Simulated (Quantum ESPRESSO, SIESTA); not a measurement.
# zincblende InP: pressure against volume, fitted and tested on a withheld row

System: zincblende InP, 1 In and 1 P in the cell, space group F-43m.

Method: Kohn-Sham DFT, PBEsol, GBRV 1.5 ultrasoft pseudopotentials, plane waves (Quantum ESPRESSO 7.5). Settings shared by all rows: setting pp gbrv-pbesol-1.5, setting xc PBEsol, setting ecut 45, setting ecutrho 270, setting stress on, setting alpha 0.7, setting mix plain, setting width 0.01, setting sym 1, setting ε 1.00e-8, setting k (7, 7, 7), 7×7×7 k-mesh.

Each row is one run; the cell is scaled evenly and the fractional positions agree within 0.0002.

The table, with one value held back (times on 2 MPI ranks of Arm Neoverse N1, shared host):

```
volume (Å³/atom)  pressure (GPa)  time
          24.346           2.441  14 s
          24.876               ?  14 s
          25.405          -0.652  14 s
          25.934          -1.945  14 s
          26.464          -3.090  13 s
          26.993          -4.110  14 s
          27.522          -5.011  14 s
          28.052          -5.767  15 s
          28.581          -6.430  16 s
```

**Question.** Fit the rows given and predict the pressure at volume = 24.876 Å³/atom.

**Law.** The bulk modulus is B = −dP/d ln V, and it changes with volume, so the pressure is fitted as a parabola in u = ln(V/26.464). In symbols, P = c0 + c1 u + c2 u², with pressure in GPa.

**Fit.** Least squares on 8 rows gives c0 = -3.09836, c1 = -54.3117 and c2 = 144.171.

```
volume (Å³/atom)          u  computed      fit  computed − fit
          24.346  -0.083418     2.441   2.4354          0.0056
          25.405  -0.040839    -0.652  -0.6399         -0.0121
          25.934   -0.02023    -1.945  -1.9406         -0.0044
          26.464          0    -3.090  -3.0984          0.0084
          26.993   0.019792    -4.110  -4.1168          0.0068
          27.522     0.0392    -5.011  -5.0059         -0.0051
          28.052   0.058275    -5.767  -5.7738          0.0068
          28.581   0.076957    -6.430  -6.4242         -0.0058
```

At V = 26.464, where u = 0, the slope gives B = −dP/d ln V = 54.3 GPa. The fit crosses zero pressure at u = -0.0503, V = 25.17 Å³/atom.

The printed pressures lie about 0.5 GPa under −dE/dV of the same runs, a sign of an unconverged basis, so the zero of this fit need not be the minimum of the energy.

**Prediction.** At volume = 24.876 Å³/atom, u = -0.061882, so the law predicts 0.8146 GPa. The computed value is 0.803 GPa, 0.0116 below the prediction. The row lies between fitted rows, so this is an interpolation. The miss is 1.6 times the rms residual of the fit, 0.0073.

[Logs are printed without paths, hosts, clocks, repeated set-up lines and the standing remarks that a program may print on its own settings, such as how far it seeks lower states.]

[Hosts, paths, dates, database ids (printed as entryN), source tags and the programs' standing remarks are cut or masked in the printed files.]
